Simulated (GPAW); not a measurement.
Records of electronic-structure calculations.

**1T-PbCl2 monolayer in an electric field**

The cell holds 3 atoms: 2 Cl and 1 Pb. Cell: a = 4.386 Å, b = 4.386 Å, c = 20.984 Å, α = 90.0°, β = 90.0°, γ = 120.0°. Vacuum lies along c.

```xyz
3
Lattice="4.3858 0.0000 0.0000 -2.1929 3.7982 0.0000 0.0000 0.0000 20.9836" Properties=species:S:1:pos:R:3
Cl    2.1929    1.2661    9.0000
Pb    0.0000    0.0000   10.4918
Cl    0.0000    2.5322   11.9836
```

| Item | Value |
| --- | --- |
| method | GPAW, PAW setups; slab in vacuum (and 2 further levels or steps) |
| program | GPAW 26.7.0 |
| settings of one run | mode pw, cutoff 400 eV, PBE, k mesh (9, 9), fermi-dirac smearing, smearing width 0.05 eV, nbands 200, dipole on, probe 6.8 Å, vac 9 Å |
| cost | 10 runs, 41 min in all on 1 thread of Intel Xeon Platinum 8259CL at 2.50GHz (Skylake/Cascade Lake), shared host (the runs of this entry) |
| notes | The layer’s cell and atoms come from the relaxation; spin-orbit coupling and temperature are left out. |
| work function, both faces (Fermi level placed in the gap by the smearing) | 5.43 eV |
| ionisation energy from the upper face (highest filled level on the mesh) | 7.33 eV |
| electron affinity from the upper face (lowest empty Kohn-Sham level on the mesh) | 4.30 eV |
| dipole along the normal | 3.3e-4 e Å |
| induced dipole per field | 0.364 e Å per V/Å |
| out-of-plane polarisability per area, α/(ε0 A) | 3.96 Å |

The field induces 0.364 e Å per V/Å, a polarisable thickness α/(ε0 A) of 3.96 Å beside 2.98 Å between the outermost nuclei. A perfect conductor would give the distance between its two image planes; a dielectric of thickness t gives t(1 - 1/ε). The levels nearest the Fermi level on the mesh lie 3.04 eV apart, so the slab is gapped there: the smearing puts the Fermi level inside the gap, and from either face the ionisation energy is the work function plus 1.9 eV. Both are Kohn-Sham levels on the mesh, and semilocal gaps are too small, so the affinity tends to come out too large and the ionisation energy too small.

[Logs are printed without paths, hosts, clocks, repeated set-up lines and the standing remarks that a program may print on its own settings, such as how far it seeks lower states.]

[Hosts, paths, dates, database ids (printed as entryN), source tags and the programs' standing remarks are cut or masked in the printed files.]
